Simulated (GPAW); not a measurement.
Consider rock-salt (TiN)1-x(TiC)x, x = 0.5.

```xyz
16
Lattice="0.0000 4.2840 4.2840 4.2840 0.0000 4.2840 4.2840 4.2840 0.0000" Properties=species:S:1:pos:R:3 pbc="T T T"
Ti    4.2867    8.5631    4.2861
C     2.1444    4.2844    4.2855
Ti    6.4265    6.4263    8.5667
C     4.2866    6.4268    4.2847
Ti    2.1447    0.0076    2.1440
N     4.2870    4.2855    6.4271
Ti    4.2716    6.4272    6.4120
N     6.4287    6.4272    6.4270
Ti    0.0181    2.1443    2.1579
C     2.1446    2.1425    2.1426
Ti    2.1443    4.2789    2.1429
N     4.2874    4.2855    2.1428
Ti    2.1469    2.1419    4.2878
N     4.2864    2.1427    4.2848
Ti    4.2870    4.2914    4.2843
C     6.4291    4.2852    4.2862
```

Absorber: atom 1, with 1 C at 2.14 Å, 1 N at 2.14 Å, 2 C at 2.14 Å and 2 N at 2.14 Å (octahedral). Method: GPAW, PBE, excited-electron core hole (neutral cell), 16-atom cell with 6.1 Å between holes, 6×6×6 k points, dipole transitions, Gaussian full width 0.94 eV up to 4 eV, rising linearly to 3.5 eV at 25 eV.

Where do the maxima of the Ti K edge fall?

Main maxima up to 29 eV above the zero (height): 4.7 eV (0.54) and 17.3 eV (2.44). A K edge sees empty p states. The first eV above the zero hold little dipole weight, as the lowest empty bands are of d character; the main edge, of 4p character, rises through 0.6 near 9 eV above the zero. The total-energy difference is 4983.85 eV. One term is added: -22.82 eV, since the hole is spin-paired here and a spin-polarised one costs that much less in the free atom (computed apart). The photon energy is then 4961.03 eV. The tabulated edge of the element is 4966 eV. The functional leaves an error of a few eV in such absolute values.

The Ti K spectrum (energy from the lowest empty level; intensity scaled to a mean of 1 over the first 20 eV):

```tsv
E (eV)	isotropic	ε ∥ x	ε ∥ y	ε ∥ z
-2.0	0.00	0.00	0.00	0.00
-1.5	0.00	0.00	0.00	0.00
-1.0	0.00	0.00	0.00	0.00
-0.5	0.01	0.01	0.01	0.00
0.0	0.04	0.07	0.03	0.02
0.5	0.07	0.12	0.05	0.03
1.0	0.08	0.13	0.06	0.05
1.5	0.10	0.15	0.09	0.08
2.0	0.15	0.19	0.14	0.12
2.5	0.24	0.33	0.23	0.16
3.0	0.29	0.49	0.25	0.14
3.5	0.26	0.41	0.24	0.14
4.0	0.35	0.38	0.37	0.31
4.5	0.52	0.48	0.55	0.53
5.0	0.51	0.49	0.55	0.49
5.5	0.39	0.43	0.44	0.31
6.0	0.27	0.29	0.32	0.19
6.5	0.16	0.13	0.20	0.16
7.0	0.14	0.05	0.15	0.21
7.5	0.20	0.08	0.21	0.31
8.0	0.34	0.19	0.35	0.49
8.5	0.53	0.35	0.54	0.71
9.0	0.72	0.52	0.72	0.92
9.5	0.84	0.67	0.82	1.04
10.0	0.89	0.79	0.86	1.01
10.5	0.89	0.87	0.87	0.93
11.0	0.91	0.89	0.91	0.91
11.5	0.97	0.90	0.99	1.03
12.0	1.12	0.95	1.13	1.30
12.5	1.35	1.11	1.33	1.61
13.0	1.56	1.35	1.53	1.81
13.5	1.68	1.57	1.66	1.82
14.0	1.70	1.69	1.69	1.73
14.5	1.70	1.72	1.71	1.68
15.0	1.75	1.73	1.76	1.76
15.5	1.87	1.78	1.87	1.97
16.0	2.06	1.88	2.05	2.25
16.5	2.27	2.03	2.25	2.53
17.0	2.41	2.16	2.39	2.68
17.5	2.42	2.22	2.41	2.63
18.0	2.26	2.16	2.26	2.37
18.5	2.00	1.99	2.01	2.00
19.0	1.72	1.79	1.74	1.65
19.5	1.49	1.60	1.51	1.37
20.0	1.33	1.45	1.34	1.21
20.5	1.22	1.33	1.22	1.12
21.0	1.14	1.22	1.14	1.07
21.5	1.07	1.12	1.06	1.03
22.0	1.00	1.01	0.99	0.99
22.5	0.93	0.93	0.92	0.94
23.0	0.87	0.86	0.87	0.90
23.5	0.83	0.81	0.83	0.86
24.0	0.80	0.78	0.80	0.83
24.5	0.79	0.76	0.79	0.82
25.0	0.80	0.77	0.80	0.83
25.5	0.83	0.80	0.84	0.86
26.0	0.89	0.86	0.90	0.91
26.5	0.98	0.95	0.99	0.99
27.0	1.08	1.07	1.09	1.08
27.5	1.20	1.21	1.21	1.18
28.0	1.30	1.33	1.30	1.26
28.5	1.37	1.42	1.37	1.31
29.0	1.40	1.47	1.40	1.33
29.5	1.40	1.48	1.40	1.33
```

Quadrupole 1s→3d transitions, which feed the pre-edge, are not in the dipole spectrum. The holes are only 6.1 Å apart, so the shape is probably not converged with cell size; no larger cell was run here.

Wall times of the underlying runs (GPAW, PBE, Ti2CN, 16 atoms, k-mesh 5×5×5, cutoff 500 eV), all on 4 MPI ranks of Arm Neoverse V1, shared host:

| run | spectrum's k-mesh | empty bands | core hole | wall time |
| --- | --- | --- | --- | --- |
| SCF | – | – | – | 3.7 min |
| core-level spectrum | 6×6×6 | 122 | XCH | 12 min |

[Banner, clock and machine lines of the logs are left out without a mark of their own.]

[Logs are printed without paths, hosts, clocks, repeated set-up lines and the standing remarks that a program may print on its own settings, such as how far it seeks lower states.]

[Hosts, paths, dates, database ids (printed as entryN), source tags and the programs' standing remarks are cut or masked in the printed files.]

[Lists of maxima count a maximum above −3 eV only where it reaches 4 % of the highest in the window and stands out from its surroundings by 2 % of it (1.5 % where it reaches 55 %); shoulders and weaker maxima are passed over, and of the rest the first, up to two pre-edge ones and the few strongest are named.]
